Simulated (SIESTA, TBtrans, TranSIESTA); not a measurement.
# Green-function transport: 3 Mo atoms in a Cu chain (relaxed at zero bias, lead layers held), part 4 of 5

Aim: the current through 3 Mo atoms in a Cu chain (relaxed at zero bias, lead layers held) as the bias grows, with the potential solved under bias. The current runs along the third cell vector; the first and last atoms are layers of the leads.

SIESTA 5.4.2, TranSIESTA 5.4.2 and TBtrans 5.4.2; PBEsol, numerical atomic orbitals (DZP), PseudoDojo norm-conserving files converted to PSML; Green functions with half-infinite leads (the session's first sound run).

So far, transmission at the Fermi level: step 5 (T(E) at 0 V, case first run) 0.998; step 7 (bias -0.3 V) 1.00. Also open channels of the lead: step 5 1.000.

In doubt: a PseudoDojo file used here is known to give poor structures and forces, which bears on pressures, cells, forces and phonons.

### Step 9. Transmission and current under bias, bias -0.6 V

This step: PBEsol, numerical atomic orbitals (DZP), PseudoDojo norm-conserving files converted to PSML; open system by non-equilibrium Green functions (TBtrans 5.4.2).

File TBT.fdf:

```
TS.Voltage -0.6 eV
%block TBT.k
  1 0 0 0.0
  0 1 0 0.0
  0 0 1 0.0
%endblock TBT.k
%block TBT.Contour.line
  from -2.0125 eV to 2.0125 eV
  delta 0.025 eV
  method mid-rule
%endblock TBT.Contour.line
TBT.T.Bulk true
TBT.DOS.Gf true
TBT.T.Eig 3
TBT.Elecs.Eta 0.0001 eV
TBT.DOS.A true
TBT.Current.Orb true
%include DEV.fdf
```

Started as:

```
OMP_NUM_THREADS=1 mpirun -n 4 tbtrans TBT.fdf > main.tbt-0.6.out
```

What it wrote:

```text
[set-up: chosen lines alone; mixer, timer, moment and ruler lines and repeats of a warning are left out throughout]
                           *  WELCOME TO TBtrans  *
reinit: Reading from file TBT.fdf
reinit: System Label: DEV
tbt: Number of transport k-points = 1
tbt: Electronic temperature (reference)             =  300.0000 K
tbt: Voltage                                        =   -0.6000 Volts
tbt:           >> Electrodes <<
tbt: >> Left
tbt:   Chemical shift                               =   -0.300000 eV
tbt:   Electronic temperature                       =  300.000000 K
[...]
tbt:   Chemical shift                               =    0.300000 eV
tbt:   Electronic temperature                       =  300.000000 K
tbt:   Electrode self-energy imaginary Eta          =  0.1000E-03 eV
ts:              >> TBtrans contour <<
 Left principal cell is perfect!
 Right principal cell is perfect!
Region (7): [A]-device
  [ 5 -- 11 ]
  [ 1 -- 4 ]
  [ 5 -- 7 ]
  [ 12 -- 15 ]
  [ 9 -- 11 ]
Region (3): [TRI] device region
tbt: [memory] sum of electrode and sparse: 1.123 MB
tbt: Estimated file size of DEV.TBT.nc: 6.266 MB
[...]
Currents (ensure entire Fermi function window):
Left -> Right, V [V] / I [A]: -.600000     V / -.232834E-04 A
Left -> Right, V [V] / P [W]: -.600000     V / -.690882E-05 W
```

The job ended after 2.7 s (4 MPI ranks of Arm Neoverse V1, shared host; peak memory 0.2 GiB).

One spin; bias -0.6 V. Table of transmission by energy, zero at the mean Fermi level:

energy (eV), transmission and a bar from the least value:
```
   -2.000       0.93 ##############
   -1.900       0.88 #############
   -1.800       0.82 ###########
   -1.700       0.75 ##########
   -1.600       0.67 ########
   -1.500       0.59 ######
   -1.400       0.54 #####
   -1.300       0.84 ############
   -1.275       1.15 ###################
   -1.200       0.59 ######
   -1.100       0.40 #
   -1.000       0.35 
   -0.900       0.38 #
   -0.800       0.87 #############
   -0.700       1.15 ###################
   -0.600       1.28 #######################
   -0.500       1.42 ##########################
   -0.400       1.59 ##############################
   -0.350       1.59 ##############################
   -0.300       0.97 ###############
   -0.200       0.99 ################
   -0.100       1.00 ################
    0.000       1.00 ################
    0.100       1.00 ################
    0.200       0.99 ################
    0.300       0.99 ###############
    0.400       1.00 ################
    0.500       1.00 ################
    0.600       1.00 ################
    0.700       1.00 ################
    0.800       1.00 ################
    0.900       1.00 ################
    0.950       1.00 ################
    1.000       1.00 ################
    1.100       1.00 ################
    1.200       1.00 ################
    1.300       0.99 ################
    1.400       0.98 ###############
    1.500       0.97 ###############
    1.600       0.96 ###############
    1.700       0.94 ##############
    1.800       0.92 ##############
    1.900       0.89 #############
    2.000       0.86 ############
```

The current is -46.6 μA for both spins, so I/V is 1.00 G0. TBtrans prints one spin, half of that.

### Step 10. Self-consistent junction under bias, bias -0.9 V

This step: PBEsol, numerical atomic orbitals (DZP), PseudoDojo norm-conserving files converted to PSML; open system by non-equilibrium Green functions (TranSIESTA 5.4.2).

The bias moves on to -0.9 V from the last converged density.

File DEV.fdf:

```
SystemLabel DEV
NumberOfAtoms 15
NumberOfSpecies 2
%block ChemicalSpeciesLabel
  1 29 Cu
  2 42 Mo
%endblock ChemicalSpeciesLabel
LatticeConstant 1.0 Ang
%block LatticeVectors
  9.000000 0.000000 0.000000
  0.000000 9.000000 0.000000
  0.000000 0.000000 34.303200
%endblock LatticeVectors
AtomicCoordinatesFormat Ang
%block AtomicCoordinatesAndAtomicSpecies
  4.500000 4.500000 1.150000 1
  4.500000 4.500000 3.450000 1
  4.500000 4.500000 5.750000 1
  4.500000 4.500000 8.050000 1
  4.500000 4.500000 10.290889 1
  4.500000 4.500000 12.561663 1
  4.500000 4.500000 14.984759 2
  4.500000 4.500000 17.151583 2
  4.500000 4.500000 19.318438 2
  4.500000 4.500000 21.741543 1
  4.500000 4.500000 24.012311 1
  4.500000 4.500000 26.253200 1
  4.500000 4.500000 28.553200 1
  4.500000 4.500000 30.853200 1
  4.500000 4.500000 33.153200 1
%endblock AtomicCoordinatesAndAtomicSpecies
XC.Functional GGA
XC.Authors PBEsol
PAO.BasisSize DZP
PAO.EnergyShift 0.01 Ry
PAO.SplitNorm 0.15
Mesh.Cutoff 300 Ry
ElectronicTemperature 300 K
Spin non-polarized
MaxSCFIterations 120
SCF.MustConverge true
SCF.DM.Tolerance 0.002
SCF.H.Tolerance 0.03 eV
TS.SCF.DM.Tolerance 0.0001
TS.SCF.H.Tolerance 3.675e-04 Ry
SCF.Mixer.Method Pulay
SCF.Mixer.Weight 0.1
SCF.Mixer.History 4
WriteMullikenPop 1
%block kgrid.MonkhorstPack
  1 0 0 0.0
  0 1 0 0.0
  0 0 5 0.0
%endblock kgrid.MonkhorstPack
%block TS.Elecs
  Left
  Right
%endblock TS.Elecs
%block TS.Elec.Left
  HS ELEC.TSHS
  DM-init bulk
  chemical-potential Left
  semi-inf-direction -A3
  electrode-position 1
  bulk true
  Eta 0.0001 eV
  Out-of-core true
  tbt.Out-of-core false
%endblock TS.Elec.Left
%block TS.Elec.Right
  HS ELEC.TSHS
  DM-init bulk
  chemical-potential Right
  semi-inf-direction +A3
  electrode-position end -1
  bulk true
  Eta 0.0001 eV
  Out-of-core true
  tbt.Out-of-core false
%endblock TS.Elec.Right
%block TS.ChemPots
  Left
  Right
%endblock TS.ChemPots
%block TS.ChemPot.Left
  mu V/2
  contour.eq
    begin
      C-Left
      T-Left
    end
%endblock TS.ChemPot.Left
%block TS.Contour.C-Left
  part circle
  from -130.0 eV + V/2 to -10 kT + V/2
  points 40
  method g-legendre
%endblock TS.Contour.C-Left
%block TS.Contour.T-Left
  part tail
  from prev to inf
  points 10
  method g-fermi
%endblock TS.Contour.T-Left
%block TS.ChemPot.Right
  mu -V/2
  contour.eq
    begin
      C-Right
      T-Right
    end
%endblock TS.ChemPot.Right
%block TS.Contour.C-Right
  part circle
  from -130.0 eV - V/2 to -10 kT - V/2
  points 40
  method g-legendre
%endblock TS.Contour.C-Right
%block TS.Contour.T-Right
  part tail
  from prev to inf
  points 10
  method g-fermi
%endblock TS.Contour.T-Right
TS.Elecs.Neglect.Principal true
TS.Contours.Eq.Pole 2.5 eV
%block TS.Contours.nEq
  neq
%endblock TS.Contours.nEq
%block TS.Contour.nEq.neq
  part line
  from -|V|/2 - 5 kT to |V|/2 + 5 kT
  delta 0.02 eV
  method mid-rule
%endblock TS.Contour.nEq.neq
SaveElectrostaticPotential true
DM.UseSaveDM true
SolutionMethod transiesta
TS.Voltage -0.9 eV
TS.SCF.dQ.Converge false
TS.Contours.nEq.Eta 0.005 eV
```

Started as:

```
OMP_NUM_THREADS=1 mpirun -n 4 siesta DEV.fdf > main.scf-0.9.out
```

What it wrote:

```text
[...]
initatomlists: Number of atoms, orbitals, and projectors:     15   285   270
siesta: k-grid: Number of k-points = 3
ts: Voltage                                         =   -0.9000 Volts
Attempting to read DM, EDM from TSDE file... Succeeded...
InitMesh: MESH = 96 x 96 x 360 = 3317760
[...]
iscf     Eharris(eV)        E_KS(eV)     FreeEng(eV)     dDmax    Ef(eV) dHmax(eV)
[...]
ts-scf:   32   -79251.285599   -79251.287648   -79251.287648  0.000122 -4.187177  0.015719
ts-q:   117.619    75.546     0.456    75.546     0.421  0.422E-01
[...]
ts-q:   117.620    75.546     0.456    75.546     0.421  0.425E-01
ts-scf:   35   -79251.283358   -79251.283094   -79251.283094  0.000018 -4.187177  0.000436
[...]
SCF Convergence by DM+H criterion
max |DM_out - DM_in|         :     0.0000183321
max |H_out - H_in|      (eV) :     0.0004363374
     Q(TS) - Q(dev)          :     0.0425422582
SCF cycle converged after 35 iterations
Total charge                  [Q]  :    270.04254
Excess charge                [dQ]  :  4.25423E-02
siesta:         Total =  -67524.480736
siesta:         Fermi =      -4.187177
dhscf: Vacuum level (max, mean) =    0.542008    0.083633 eV
Job completed
```

It took 36 s on 4 MPI ranks; peak memory 1.1 GiB.

The potential energy less that at 0 V, bias -0.9 V oscillates, so the rows of the table below give means over windows of 2.1 Å about each position, cut where the curve ends. Its maxima inside the range that stand out by 2 % of the span (Å: eV): 6.4: -0.326, 12.6: 0.145, 15.1: 0.523, 17.2: 0.419, 19.2: 0.518, 21.8: 0.256. Its minima: 8.2: -0.365, 13.3: 0.108, 16.2: 0.285, 18.1: 0.301, 20.9: 0.192, 23.0: 0.148.

Electrostatic, mean over the points within 1.5 Å of the atoms' projections. Table of potential energy less that at 0 V, bias -0.9 V by z; means over each step:

| z (Å) | potential energy less that at 0 V, bias -0.9 V (eV) |
| --- | --- |
| 1.05 | -0.426 |
| 3.15 | -0.378 |
| 5.25 | -0.338 |
| 7.35 | -0.343 |
| 9.45 | -0.259 |
| 11.55 | -0.00856 |
| 13.65 | 0.209 |
| 15.75 | 0.398 |
| 17.85 | 0.372 |
| 19.95 | 0.359 |
| 22.05 | 0.213 |
| 24.15 | 0.217 |
| 26.25 | 0.270 |
| 28.35 | 0.313 |
| 30.45 | 0.362 |
| 32.55 | 0.411 |

The open region is not held to a fixed charge; it ends 0.043 electron over neutrality, which can shift levels. Over a third of the bias falls in the electrode layers or within 2 Å of them; a longer scattering region was not tried.

### Step 11. The series together

The runs compared:

| bias (V) | excess charge of the open region (e) |
| --- | --- |
| -0.9 | 0.0425 |
| -0.6 | 0.0444 |
| -0.3 | 0.0432 |

The potential energy less that at 0 V (-0.9) oscillates, so the rows of the table below give means over windows of 2.1 Å about each position, cut where the curve ends. Its maxima inside the range that stand out by 2 % of the span (Å: eV): 6.4: -0.326, 12.6: 0.145, 15.1: 0.523, 17.2: 0.419, 19.2: 0.518, 21.8: 0.256. Its minima: 8.2: -0.365, 13.3: 0.108, 16.2: 0.285, 18.1: 0.301, 20.9: 0.192, 23.0: 0.148.

The runs together. The potential energy less that at 0 V by z; means over each step:

| z (Å) | -0.9 (eV) | -0.6 (eV) | -0.3 (eV) |
| --- | --- | --- | --- |
| 1.05 | -0.426 | -0.284 | -0.142 |
| 3.15 | -0.378 | -0.253 | -0.126 |
| 5.25 | -0.338 | -0.225 | -0.112 |
| 7.35 | -0.343 | -0.226 | -0.111 |
| 9.45 | -0.259 | -0.154 | -0.0555 |
| 11.55 | -0.00856 | 0.0217 | 0.0353 |
| 13.65 | 0.209 | 0.148 | 0.0829 |
| 15.75 | 0.398 | 0.264 | 0.131 |
| 17.85 | 0.372 | 0.252 | 0.129 |
| 19.95 | 0.359 | 0.231 | 0.112 |
| 22.05 | 0.213 | 0.146 | 0.0756 |
| 24.15 | 0.217 | 0.160 | 0.0804 |
| 26.25 | 0.270 | 0.195 | 0.103 |
| 28.35 | 0.313 | 0.216 | 0.110 |
| 30.45 | 0.362 | 0.245 | 0.123 |
| 32.55 | 0.411 | 0.275 | 0.138 |

### Step 12. Transmission and current under bias, bias -0.9 V

This step: PBEsol, numerical atomic orbitals (DZP), PseudoDojo norm-conserving files converted to PSML; open system by non-equilibrium Green functions (TBtrans 5.4.2).

TBT.fdf: that of step 9 with these lines changed.

```diff
@@ -1,2 +1,2 @@
-TS.Voltage -0.6 eV
+TS.Voltage -0.9 eV
 %block TBT.k
```

Started as:

```
OMP_NUM_THREADS=1 mpirun -n 4 tbtrans TBT.fdf > main.tbt-0.9.out
```

What it wrote:

```text
[set-up: chosen lines alone; mixer, timer, moment and ruler lines and repeats of a warning are left out throughout]
                           *  WELCOME TO TBtrans  *
reinit: Reading from file TBT.fdf
reinit: System Label: DEV
tbt: Number of transport k-points = 1
tbt: Electronic temperature (reference)             =  300.0000 K
tbt: Voltage                                        =   -0.9000 Volts
tbt:           >> Electrodes <<
tbt: >> Left
tbt:   Chemical shift                               =   -0.450000 eV
tbt:   Electronic temperature                       =  300.000000 K
[...]
tbt:   Chemical shift                               =    0.450000 eV
tbt:   Electronic temperature                       =  300.000000 K
tbt:   Electrode self-energy imaginary Eta          =  0.1000E-03 eV
ts:              >> TBtrans contour <<
 Left principal cell is perfect!
 Right principal cell is perfect!
Region (7): [A]-device
  [ 5 -- 11 ]
  [ 1 -- 4 ]
  [ 5 -- 7 ]
  [ 12 -- 15 ]
  [ 9 -- 11 ]
Region (3): [TRI] device region
tbt: [memory] sum of electrode and sparse: 1.123 MB
tbt: Estimated file size of DEV.TBT.nc: 6.266 MB
[...]
Currents (ensure entire Fermi function window):
Left -> Right, V [V] / I [A]: -.900000     V / -.347966E-04 A
Left -> Right, V [V] / P [W]: -.900000     V / -.155323E-04 W
```

Elapsed: 2.7 s, on 4 MPI ranks; peak memory 0.2 GiB.

One spin; bias -0.9 V. Transmission against energy, zero at the mean Fermi level:

| energy (eV) | transmission |
| --- | --- |
| -2.000 | 0.963 |
| -1.800 | 0.887 |
| -1.600 | 0.772 |
| -1.400 | 0.607 |
| -1.200 | 0.958 |
| -1.125 | 0.762 |
| -1.000 | 0.483 |
| -0.800 | 0.443 |
| -0.600 | 1.27 |
| -0.550 | 1.35 |
| -0.500 | 1.47 |
| -0.400 | 0.986 |
| -0.200 | 0.997 |
| 0.000 | 0.999 |
| 0.200 | 0.994 |
| 0.400 | 0.986 |
| 0.550 | 1.000 |
| 0.600 | 0.999 |
| 0.800 | 0.998 |
| 1.000 | 0.998 |
| 1.200 | 0.996 |
| 1.400 | 0.987 |
| 1.600 | 0.968 |
| 1.800 | 0.938 |
| 2.000 | 0.895 |

The current is -69.6 μA for both spins, so I/V is 0.998 G0. TBtrans prints one spin, half of that. By hand: Landauer's sum over the window from -0.45 to 0.45 eV: T at five even points is 0.979, 0.996, 0.999, 0.993, 0.973, Simpson's rule gives a mean of 0.992, and I ≈ 77.48 µS × 0.992 × -0.9 V = -69.2 μA, with sharp Fermi edges.

### Step 13. Side by side

Results by setting:

| bias (V) | current (A, both spins) |
| --- | --- |
| -0.9 | -6.96e-5 |
| -0.6 | -4.66e-5 |
| -0.3 | -2.39e-5 |

The runs together. Transmission against energy, zero at the mean Fermi level:

| energy (eV) | -0.9 | -0.6 | -0.3 |
| --- | --- | --- | --- |
| -2.000 | 0.963 | 0.930 | 0.870 |
| -1.900 | 0.930 | 0.879 | 0.801 |
| -1.800 | 0.887 | 0.819 | 0.725 |
| -1.700 | 0.834 | 0.750 | 0.644 |
| -1.600 | 0.772 | 0.673 | 0.559 |
| -1.500 | 0.700 | 0.589 | 0.414 |
| -1.400 | 0.607 | 0.535 | 0.756 |
| -1.350 | 0.558 | 0.595 | 1.09 |
| -1.300 | 0.554 | 0.845 | 0.171 |
| -1.275 | 0.579 | 1.15 | 0.305 |
| -1.200 | 0.958 | 0.594 | 0.305 |
| -1.125 | 0.762 | 0.427 | 0.286 |
| -1.100 | 0.679 | 0.399 | 0.287 |
| -1.000 | 0.483 | 0.346 | 0.333 |
| -0.900 | 0.414 | 0.379 | 0.899 |
| -0.800 | 0.443 | 0.869 | 1.11 |
| -0.700 | 0.538 | 1.15 | 1.23 |
| -0.600 | 1.27 | 1.28 | 1.34 |
| -0.550 | 1.35 | 1.35 | 1.41 |
| -0.500 | 1.47 | 1.42 | 1.51 |
| -0.400 | 0.986 | 1.59 | 1.79 |
| -0.300 | 0.992 | 0.968 | 2.14 |
| -0.275 | 0.994 | 0.976 | 2.20 |
| -0.200 | 0.997 | 0.990 | 2.00 |
| -0.100 | 1.000 | 0.998 | 0.995 |
| 0.000 | 0.999 | 1.000 | 1.00 |
| 0.100 | 0.997 | 0.998 | 0.999 |
| 0.200 | 0.994 | 0.994 | 0.980 |
| 0.300 | 0.990 | 0.988 | 0.998 |
| 0.400 | 0.986 | 0.998 | 1.000 |
| 0.500 | 0.973 | 0.999 | 0.999 |
| 0.550 | 1.000 | 0.999 | 0.999 |
| 0.600 | 0.999 | 0.998 | 0.999 |
| 0.700 | 0.998 | 0.998 | 0.999 |
| 0.800 | 0.998 | 0.999 | 1.000 |
| 0.900 | 0.998 | 0.999 | 1.000 |
| 1.000 | 0.998 | 0.999 | 0.999 |
| 1.100 | 0.998 | 0.998 | 0.997 |
| 1.200 | 0.996 | 0.995 | 0.992 |
| 1.300 | 0.992 | 0.990 | 0.984 |
| 1.400 | 0.987 | 0.982 | 0.973 |
| 1.500 | 0.979 | 0.971 | 0.959 |
| 1.600 | 0.968 | 0.957 | 0.940 |
| 1.700 | 0.955 | 0.939 | 0.916 |
| 1.800 | 0.938 | 0.917 | 0.887 |
| 1.900 | 0.918 | 0.890 | 0.851 |
| 2.000 | 0.895 | 0.857 | 0.803 |

### Step 14. The I-V curve, case first run

This step: PBEsol, numerical atomic orbitals (DZP), PseudoDojo norm-conserving files converted to PSML; open system by non-equilibrium Green functions (SIESTA post-processed).

The currents of all voltages are gathered, beside the estimate that a fixed zero-bias T(E) would give.

Table of current through one cell, both spins by bias:

| bias (V) | self-consistent (μA) | from the zero-bias transmission (μA) |
| --- | --- | --- |
| 0.000 | 0 | 0 |
| -0.300 | -23.9 | -39.7 |
| -0.600 | -46.6 | -84.3 |
| -0.900 | -69.6 | -122 |

[end of part 4 of 5]

[Logs are printed without paths, hosts, clocks, repeated set-up lines and the standing remarks that a program may print on its own settings, such as how far it seeks lower states.]

[Hosts, paths, dates, database ids (printed as entryN), source tags and the programs' standing remarks are cut or masked in the printed files.]

[The hand estimate by Mott's formula is printed only where it lies within 25 % of the full integral.]
